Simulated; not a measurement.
# InTe monolayer under biaxial strain in the plane of the sheet

Aim: how do the optical modes of InTe monolayer shift and split under this strain?

Program: an electronic-structure code. Level of theory: DFT PBE, scalar-relativistic, plane waves, PAW; PAW set soft_1. Results are calculated unless marked as measured.

## (1) The structure

The cell holds 4 atoms: 2 In and 2 Te. Cell: a = 4.450 Å, b = 4.450 Å, c = 34.500 Å, α = 90.0°, β = 90.0°, γ = 120.0°. Vacuum lies along c. The height across the vacuum is the one that the program set for its solve, not the one typed.

## (2) Relaxation

The cell and atoms are relaxed, since residual forces and stress would shift the frequencies. The program lengthens the typed cell of 22.0 Å along the normal to 34.5 Å, as its cut-off of the electrostatics needs, and moves no atom.

Input file input.yaml:

```yaml
crystal:
  lattice:
    - [4.45, 0.0, 0.0]
    - [-2.225, 3.85381, 0.0]
    - [0.0, 0.0, 22.0]
  atoms:
    - { symbol: In, position: [0.333333, 0.666667, 0.563636] }
    - { symbol: In, position: [0.333333, 0.666667, 0.436364] }
    - { symbol: Te, position: [0.666667, 0.333333, 0.621591] }
    - { symbol: Te, position: [0.666667, 0.333333, 0.378409] }
  periodic: [true, true, false]
kpoints:
  mp_grid: { grid: [9, 9, 1] }
hamiltonian:
  xc: pbe
  pseudopotentials: { kind: paw, paw: { folder: soft_1 } }
scf:
  occupations: { method: gaussian, width: 0.02 }
output:
  forces: true
  stress: true
  eigenvalues: true
relax:
  adjacent_minimum: "off"
  f_tol: 0.005
  max_steps: 80
  cell: { stress_2d_tol: 0.02 }
```

On the command line:

```bash
$ dft run input.yaml --threads 4 --pin off --max-ram 16384MiB --backend cpu --events-out ev --progress --plain --runs-dir out
```

Numbers of over 12 decimals in the logs are rounded to 6 here.

Output:

```text
Warning: crystal.periodic: the lattice vector that does not repeat stood 0.000° off the slab's normal, 22.000 Å along it as the deck builds it. The run solves the slab on a vector along the normal, 34.500 Å long, with every atom where it was (on the deck's vector they left 16.65 Å outside them, and the widest stretch free of ions among them is 2.80 Å). A fractional position that the run reports is one of the run's ce [...]
Warning: the atoms were moved onto the symmetric positions of the space group found under crystal.symmetry.tolerance 1.0e-5 (fractional; no operation is sought that the atoms, as they stand in a round, miss by more than twice it, and no atom is moved by as much as it), and the run uses the moved positions. Before a round's move an operation carried an atom to 4.45e-6 Å from where it should land, the largest such dist [...]
crystal.periodic: the lattice vector that does not repeat stood 0.000° off the slab's normal, 22.000 Å along it as the deck builds it. The run solves the slab on a vector along the normal, 34.500 Å long, with every atom where it was (on the deck's vector they left 16.65 Å outside them, and the widest stretch free of ions among them is 2.80 Å). A fractional position that the run reports is one of the run's cell, which [...]
Engine: dft, x86_64-unknown-linux-gnu
Pseudopotentials: kind: paw
Pseudopotential: In, paw, valence charge 13, recommended cutoff 420 eV (normal), soft_1/In.paw
Pseudopotential: Te, paw, valence charge 16, recommended cutoff 420 eV (normal), soft_1/Te.paw
Functional definition: PBE
  parameter kappa = 0.804
  parameter beta = 0.066725
  exchange = pbe_x(kappa = kappa, mu = beta*pi^2/3)
  correlation = pbe_c(beta = beta)
Crystal: 4 atoms, lattice volume = 591.656 Å³
Basis set: ecut = 420 eV, 11605 PW (Γ), exchange–correlation on 60×60×480 points (8 copies of the dense FFT grid, shifted against one another)
Bands: 35, of which v1, the nominal top of the filled ones, is band 29 counted from 1 (28 counted from 0)
Symmetry: 12 space group operations
Space group: P-6m2 (ITA 187), of the structure as read, at distance tolerance 8.4e-5 Å
k-points: 12 of 81 (time reversal used)
Non-local potential: In, projectors of the file, l = 0: 2, l = 1: 2, l = 2: 2, l = 3: 1
Non-local potential: Te, projectors of the file, l = 0: 2, l = 1: 2, l = 2: 2, l = 3: 1
PAW form: soft (Blöchl's): semilocal exchange-correlation on the pseudo side does not see the compensation charge
PAW one-centre angular grid: In, 590 points (default); XC on 64 Gauss nodes
PAW one-centre angular grid: Te, 590 points (default); XC on 64 Gauss nodes
Initial density: superposition of atomic densities (neutral atoms: chi_scale 0, normalization atom)
Initial wavefunctions: pseudopotential atomic-orbital guess
Functional: x = pbe(κ = 0.804, μ = 0.219515), c = pbe(β = 0.066725)
iter 1 solved again at ethr=1.60e-3 eV; its pass at ethr=3.10e-3 eV (dr2=9.29e-1 eV) is discarded
SCF iter   1: F=—  HF=-25157.436024 eV  |F-HF|=—  |Δ(HF+E_count)|=         —  Δρ=1.02e-2  dr2=9.26e-1  ethr=1.60e-3  ⟨swp⟩=1.2  Hψ=3261  notcnv=0
preconditioner: auto → Resta (q_TF=auto, 1.853 Å⁻¹)  ε∞=1.5  [insulator: Δε(μ)=1.025 eV  Ē_g=12.849 eV  σ=0.020 eV  W_gap=1.00  n_scr=74 (ndim 8)  ℏωp=9.4 eV  f_vac=0.725  D(μ)=0.00/eV (n_scr^D=0)  ε∞_Penn≈1.5  vacuum switching on, ρ_ref=1.2e-2 e/Å³]
SCF iter   2: F=—  HF=-25157.273705 eV  |F-HF|=—  |Δ(HF+E_count)|=   1.62e-1  Δρ=5.49e-3  dr2=2.20e-1  ethr=1.60e-3  ⟨swp⟩=4.0  Hψ=843  notcnv=0
SCF iter   3: F=—  HF=-25157.273452 eV  |F-HF|=—  |Δ(HF+E_count)|=   2.53e-4  Δρ=2.75e-3  dr2=1.24e-1  ethr=3.80e-4  ⟨swp⟩=4.0  Hψ=938  notcnv=0  defer=15
SCF iter   4: F=—  HF=-25157.258038 eV  |F-HF|=—  |Δ(HF+E_count)|=   1.54e-2  Δρ=7.61e-4  dr2=4.94e-3  ethr=2.13e-4  ⟨swp⟩=3.1  Hψ=580  notcnv=0  defer=15
SCF iter   5: F=—  HF=-25157.259397 eV  |F-HF|=—  |Δ(HF+E_count)|=   1.36e-3  Δρ=3.09e-4  dr2=4.78e-4  ethr=8.51e-6  ⟨swp⟩=4.0  Hψ=1057  notcnv=0  defer=15
SCF iter   6: F=—  HF=-25157.259401 eV  |F-HF|=—  |Δ(HF+E_count)|=   4.11e-6  Δρ=1.19e-4  dr2=5.04e-5  ethr=8.25e-7  ⟨swp⟩=2.1  Hψ=633  notcnv=0  defer=15
SCF iter   7: F=—  HF=-25157.259542 eV  |F-HF|=—  |Δ(HF+E_count)|=   1.40e-4  Δρ=1.88e-5  dr2=3.76e-6  ethr=8.69e-8  ⟨swp⟩=3.5  Hψ=834  notcnv=0  defer=15
SCF iter   8: F=—  HF=-25157.259542 eV  |F-HF|=—  |Δ(HF+E_count)|=   8.42e-7  Δρ=7.71e-6  dr2=2.80e-7  ethr=6.48e-9  ⟨swp⟩=2.7  Hψ=751  notcnv=0  defer=15
SCF iter   9: F=-25157.259542 eV  HF=-25157.259543 eV  |F-HF|=4.50e-8  |Δ(HF+E_count)|=   1.41e-7  Δρ=2.90e-6  dr2=4.59e-8  ethr=1.72e-10  ⟨swp⟩=17.5  Hψ=2470  notcnv=0
SCF 1 converged in 9 iterations: F = -25157.259542 eV  dr2 = 4.59e-8
  greatest PAW one-centre occupation: 0.998 electrons in one spin orbital (limit 2), on the Te atom at site 3 (counted from 0), in its partial waves of l = 2
relax step   1: F+E_penalty+E_count = -25157.25954246 eV  Δ(F+E_penalty+E_count) = +0.000e0 eV  max|allowed force component| = 3.475e-1 eV/Å  Δτ_max = 0.0000 Å  P = +0.087 N/m  Ω = 591.656 Å³  fix = [c, alpha, beta]  reactions: c +0.000 N/m  (9 SCF iters, dr2 threshold 1.00e-7 eV, accepted)
Crystal: 4 atoms, lattice volume = 581.375 Å³
Basis set: ecut = 420 eV, 11449 PW (Γ), exchange–correlation on 60×60×480 points (8 copies of the dense FFT grid, shifted against one another)
Initial density: handed on by an earlier stage of this run
Initial wavefunctions: those handed on with the density
iter 1 solved again at ethr=1.14e-4 eV; its pass at ethr=3.10e-3 eV (dr2=6.59e-2 eV) is discarded
SCF iter   1: F=—  HF=-25157.273107 eV  |F-HF|=—  |Δ(HF+E_count)|=         —  Δρ=2.74e-3  dr2=6.08e-2  ethr=1.14e-4  ⟨swp⟩=3.0  Hψ=3003  notcnv=0
preconditioner: auto → Resta (q_TF=auto, 1.858 Å⁻¹)  ε∞=1.5  [insulator: Δε(μ)=1.362 eV  Ē_g=12.905 eV  σ=0.020 eV  W_gap=1.00  n_scr=74 (ndim 8)  ℏωp=9.5 eV  f_vac=0.719  D(μ)=0.00/eV (n_scr^D=0)  ε∞_Penn≈1.5  vacuum switching on, ρ_ref=1.2e-2 e/Å³]
SCF iter   2: F=—  HF=-25157.267089 eV  |F-HF|=—  |Δ(HF+E_count)|=   6.02e-3  Δρ=1.43e-3  dr2=2.86e-2  ethr=1.05e-4  ⟨swp⟩=4.1  Hψ=817  notcnv=0
SCF iter   3: F=—  HF=-25157.264142 eV  |F-HF|=—  |Δ(HF+E_count)|=   2.95e-3  Δρ=9.58e-4  dr2=8.86e-3  ethr=4.92e-5  ⟨swp⟩=4.8  Hψ=913  notcnv=0  defer=4
SCF iter   4: F=—  HF=-25157.263591 eV  |F-HF|=—  |Δ(HF+E_count)|=   5.51e-4  Δρ=4.47e-4  dr2=1.69e-3  ethr=1.53e-5  ⟨swp⟩=2.6  Hψ=538  notcnv=0  defer=6
SCF iter   5: F=—  HF=-25157.263548 eV  |F-HF|=—  |Δ(HF+E_count)|=   4.22e-5  Δρ=1.09e-4  dr2=5.98e-5  ethr=2.92e-6  ⟨swp⟩=2.7  Hψ=673  notcnv=0  defer=6
[...]
SCF iter   2: F=—  HF=-25157.297912 eV  |F-HF|=—  |Δ(HF+E_count)|=   1.52e-3  Δρ=6.56e-4  dr2=7.65e-3  ethr=2.28e-5  ⟨swp⟩=3.8  Hψ=833  notcnv=0
SCF iter   3: F=—  HF=-25157.296799 eV  |F-HF|=—  |Δ(HF+E_count)|=   1.11e-3  Δρ=4.45e-4  dr2=1.29e-3  ethr=1.32e-5  ⟨swp⟩=4.1  Hψ=813  notcnv=0
SCF iter   4: F=—  HF=-25157.296693 eV  |F-HF|=—  |Δ(HF+E_count)|=   1.06e-4  Δρ=1.59e-4  dr2=1.41e-4  ethr=2.23e-6  ⟨swp⟩=2.0  Hψ=488  notcnv=0
SCF iter   5: F=—  HF=-25157.296776 eV  |F-HF|=—  |Δ(HF+E_count)|=   8.25e-5  Δρ=3.38e-5  dr2=4.11e-6  ethr=2.43e-7  ⟨swp⟩=3.5  Hψ=810  notcnv=0
SCF iter   6: F=—  HF=-25157.296777 eV  |F-HF|=—  |Δ(HF+E_count)|=   1.97e-6  Δρ=8.43e-6  dr2=4.99e-7  ethr=7.08e-9  ⟨swp⟩=3.3  Hψ=990  notcnv=0
SCF iter   7: F=-25157.296777 eV  HF=-25157.296777 eV  |F-HF|=7.15e-9  |Δ(HF+E_count)|=   1.34e-7  Δρ=2.12e-6  dr2=2.20e-8  ethr=6.90e-10  ⟨swp⟩=10.0  Hψ=2174  notcnv=0
the search or the solves at the SCF's close seem to have found levels that the self-consistency loop had missed (the run counts 1). By its estimate they hold under 1e-12 electrons; where the run keeps them, the occupations were computed again with them
SCF 3 converged in 7 iterations: F = -25157.296777 eV  dr2 = 2.20e-8
relax step   3: F+E_penalty+E_count = -25157.29677737 eV  Δ(F+E_penalty+E_count) = -3.312e-2 eV  max|allowed force component| = 1.235e-2 eV/Å  Δτ_max = 0.0854 Å  P = -0.339 N/m  Ω = 581.504 Å³  energy of the carried Pulay correction = +3.457e-4 eV  fix = [c, alpha, beta]  reactions: c -0.000 N/m  (7 SCF iters, dr2 threshold 4.00e-7 eV, accepted)
[...]
relax step   4: F+E_penalty+E_count = -25157.29856929 eV  Δ(F+E_penalty+E_count) = -1.792e-3 eV  max|allowed force component| = 2.627e-3 eV/Å  Δτ_max = 0.0031 Å  P = -0.165 N/m  Ω = 577.904 Å³  energy of the carried Pulay correction = +4.707e-4 eV  fix = [c, alpha, beta]  reactions: c -0.000 N/m  (5 SCF iters, dr2 threshold 1.22e-7 eV, accepted)
[...]
relax step   5: F+E_penalty+E_count = -25157.29927688 eV  Δ(F+E_penalty+E_count) = -7.076e-4 eV  max|allowed force component| = 3.096e-3 eV/Å  Δτ_max = 0.0067 Å  P = -0.022 N/m  Ω = 574.561 Å³  energy of the carried Pulay correction = +5.880e-4 eV  fix = [c, alpha, beta]  reactions: c -0.000 N/m  (6 SCF iters, dr2 threshold 2.90e-8 eV, accepted)
[...]
relax step   6: F+E_penalty+E_count = -25157.29930787 eV  Δ(F+E_penalty+E_count) = -3.099e-5 eV  max|allowed force component| = 3.549e-4 eV/Å  Δτ_max = 0.0015 Å  P = +0.001 N/m  Ω = 574.037 Å³  energy of the carried Pulay correction = +6.064e-4 eV  fix = [c, alpha, beta]  reactions: c +0.000 N/m  (6 SCF iters, dr2 threshold 5.19e-10 eV, accepted)
Initial wavefunctions: pseudopotential atomic-orbital guess (no wavefunctions were taken with the density)
iter 1 solved again at ethr=4.72e-7 eV; its pass at ethr=3.10e-3 eV (dr2=2.74e-4 eV) is discarded
SCF iter   1: F=—  HF=-25157.298632 eV  |F-HF|=—  |Δ(HF+E_count)|=         —  Δρ=1.74e-5  dr2=4.29e-7  ethr=4.72e-7  ⟨swp⟩=5.8  Hψ=4633  notcnv=0
eigensolver tolerance schedule: the retry pair's looser diagonalisation over-reported the residual by 637.56 of it (diagonalisation noise at 0.11 of the residual, at the tolerance the schedule requests for it); recorded, not acted on — ethr = c·dr2/N_el stays at c = 1.0e-1
SCF iter   2: F=—  HF=-25157.298708 eV  |F-HF|=—  |Δ(HF+E_count)|=   7.57e-5  Δρ=7.84e-6  dr2=9.56e-8  ethr=7.39e-10  ⟨swp⟩=3.4  Hψ=965  notcnv=0
SCF iter   3: F=—  HF=-25157.298708 eV  |F-HF|=—  |Δ(HF+E_count)|=   1.06e-7  Δρ=2.67e-6  dr2=7.92e-8  ethr=1.65e-10  ⟨swp⟩=2.5  Hψ=797  notcnv=0
SCF iter   4: F=—  HF=-25157.298708 eV  |F-HF|=—  |Δ(HF+E_count)|=  2.91e-10  Δρ=1.10e-6  dr2=1.62e-8  ethr=1.37e-10  ⟨swp⟩=3.6  Hψ=791  notcnv=0
SCF iter   5: F=—  HF=-25157.298708 eV  |F-HF|=—  |Δ(HF+E_count)|=  7.20e-10  Δρ=3.51e-7  dr2=2.01e-10  ethr=2.79e-11  ⟨swp⟩=3.0  Hψ=669  notcnv=0
SCF iter   6: F=—  HF=-25157.298708 eV  |F-HF|=—  |Δ(HF+E_count)|=  2.80e-10  Δρ=8.77e-8  dr2=1.71e-11  ethr=1.00e-12  ⟨swp⟩=2.4  Hψ=822  notcnv=0
SCF iter   7: F=-25157.298708 eV  HF=-25157.298708 eV  |F-HF|=1.31e-10  |Δ(HF+E_count)|=  4.37e-11  Δρ=1.95e-8  dr2=1.05e-12  ethr=1.00e-12  ⟨swp⟩=11.7  Hψ=2678  notcnv=0
SCF 7 converged in 7 iterations: F = -25157.298708 eV  dr2 = 1.05e-12
relax step   7: F+E_penalty+E_count = -25157.29870783 eV  Δ(F+E_penalty+E_count) = +6.000e-4 eV  max|allowed force component| = 4.182e-4 eV/Å  Δτ_max = 0.0000 Å  P = -0.000 N/m  Ω = 574.037 Å³  fix = [c, alpha, beta]  reactions: c -0.000 N/m  stress off target by 3.32e-4 N/m on what of the cell is left free  SCF on the basis re-selected at this cell (its energy is not comparable with the rows above)  (7 SCF iters)
basis re-selected at this cell: Δ(F+E_penalty+E_count) = +6.000e-4 eV, ΔP = -0.001 N/m vs the last step (what re-selecting the basis moved, of the pressure what is left beyond the Pulay correction that the steps carried, after the strain that the cell walked since its last selection, with what the two solves' SCF thresholds leave and, on support functions, any second-order correction that the steps lacked; it is no m [...]
SCF converged after 7 iterations
Free energy (F): -25157.298708 eV
Harris-Foulkes:  -25157.298708 eV  (|F-HF|=1.31e-10)
Internal energy: -25157.298708 eV  (E = F + TS)
E sigma→0 (E₀):  -25157.298708 eV
Fermi energy:    -4.739065 eV
--- Per-component energies (eV) ---
  E_band       = -1385.712548
  E_kinetic    = 778.201327
  E_local      = -114968.072851  (includes V_loc(G=0)·N_el)
  E_nonlocal   = 786.160893
  E_hartree    = 56872.804375
  E_xc         = -528.692646
  E_vxc        = -379.619183  (∫ρ·V_xc dr)
  E_paw        = -17761.871200  (= ΣΔE_a)
  E_vpaw       = -1347.992012  (= ΣTr[D̂ρ^β])
  E_aug_tail   = 0.000497  (compensation charges beyond the density's cutoff)
  E_ewald      = 49664.170899
  E_smearing   = -0.000000  (= −TS)
  E_closure    = 0.000000  (closes the sum)
  Σ components = -25157.298708   (vs F -25157.298708, Δ=0.00e0)
--- Forces (eV/Å), atoms counted from 1 ---
  atom   1  In     0.00000000    -0.00000000    -0.00041821
  atom   2  In     0.00000000     0.00000000     0.00041821
  atom   3  Te    -0.00000000    -0.00000000     0.00015499
  atom   4  Te    -0.00000000    -0.00000000    -0.00015499
  max |Σ_I F_I| component: 8.10e-17 eV/Å
--- 2D stress c σ (N/m, compression-positive) ---
       -0.000332      -0.000000       0.000000
       -0.000000      -0.000332       0.000000
        0.000000       0.000000      -0.000000
  P = ½ c Tr σ = -0.0003 N/m
--- Band table (eV; the first three rows and the last of 12) ---
  k-point 0: bands = [... 25 lower, -5.8386, -5.7302, -5.7302, -5.4638, -4.0668, -3.1874, -1.6593 (-1.6593°), -1.6593 (-1.6593°), ... 2 higher]
  k-point 1: bands = [... 25 lower, -6.3540, -5.9959, -5.8678, -5.4119, -3.5228, -2.6939, -1.9483, -1.4936 (-1.4936°), ... 2 higher]
  k-point 2: bands = [... 25 lower, -6.9514, -6.3379, -6.1738, -5.5271, -3.2270, -2.9915, -1.4131 (-1.4131°), -1.2177 (-1.2177°), ... 2 higher]
  k-point 11: bands = [... 25 lower, -7.9676, -7.0191, -6.7052, -6.5277, -3.1301, -3.0745, -1.5580, -0.9453, ... 2 higher]
  ° read free of the cell's end (the report's vacuum.weakly_bound_levels)
--- Relaxed structure (6 steps of the walk, 6 accepted, 1 SCFs on fresh bases) ---
  F+E_penalty+E_count = -25157.29870783 eV   max|allowed force component| = 4.182e-4 eV/Å   (the final SCF, on the basis selected at the relaxed cell)
  cell:  # Å, volume = 574.0374 Å³
    - [4.383239, -3.705863332107058e-18, 0]
    - [-2.191620, 3.795997, 0]
    - [0, 0, 34.500008]
  atoms:
    - { symbol: In, position: [0.333333, 0.666667, 0.359746] }
    - { symbol: In, position: [0.333333, 0.666667, 0.277935] }
    - { symbol: Te, position: [0.666667, 0.333333, 0.399838] }
    - { symbol: Te, position: [0.666667, 0.333333, 0.237843] }
```

Elapsed: 34 s, on 4 threads of Intel Xeon Platinum 8488C (Sapphire Rapids), shared host; peak memory 1.1 GiB; 2.1 min of CPU time.

The steps of the relaxation:

| step | energy less that of the first step (eV) | largest force component (eV/Å) | volume (Å³) |
| --- | --- | --- | --- |
| 1 | 0.0000 | 0.3475 | 591.66 |
| 2 | -0.0041 | 0.4006 | 581.38 |
| 3 | -0.0372 | 0.0124 | 581.50 |
| 4 | -0.0390 | 0.0026 | 577.90 |
| 5 | -0.0397 | 0.0031 | 574.56 |
| 6 | -0.0398 | 0.0004 | 574.04 |
| 7* | -0.0392 | 0.0004 | 574.04 |

Relaxation steps marked * repeat the geometry before them on a plane-wave basis chosen anew for their cell, so energy and pressure can jump there.

The run keeps the 12 symmetry operations that it works with, so distortions that break them were not tested.

| cell as run | before | after | change |
| --- | --- | --- | --- |
| a (Å) | 4.450 | 4.383 | -1.5 % |
| b (Å) | 4.450 | 4.383 | -1.5 % |

The atoms that moved most (Å, along periodic axes as changes of fractional coordinates times the final cell, across vacuum about the mean position):

| atom | dx | dy | dz | length |
| --- | --- | --- | --- | --- |
| Te4 | 0.000 | 0.000 | -0.119 | 0.119 |
| Te3 | 0.000 | 0.000 | 0.119 | 0.119 |
| In1 | 0.000 | 0.000 | 0.011 | 0.011 |
| In2 | 0.000 | 0.000 | -0.011 | 0.011 |

Final coordinates:

```xyz
4
Lattice="4.3832 0.0000 0.0000 -2.1916 3.7960 0.0000 0.0000 0.0000 34.5000" Properties=species:S:1:pos:R:3
In    0.0000    2.5307   12.4113
In    0.0000    2.5307    9.5887
Te    2.1916    1.2653   13.7944
Te    2.1916    1.2653    8.2056
```

This step gave:

```
gap on the k-mesh : 1.345 eV
area per atom     : 4.16 Å²
```

The relaxation ends with a largest force component of 4.2e-4 eV/Å.

(Part 1 of 3 ends here.)

[Logs are printed without paths, hosts, clocks, repeated set-up lines and the standing remarks that a program may print on its own settings, such as how far it seeks lower states.]

[Hosts, paths, dates, database ids (printed as entryN), source tags and the programs' standing remarks are cut or masked in the printed files.]
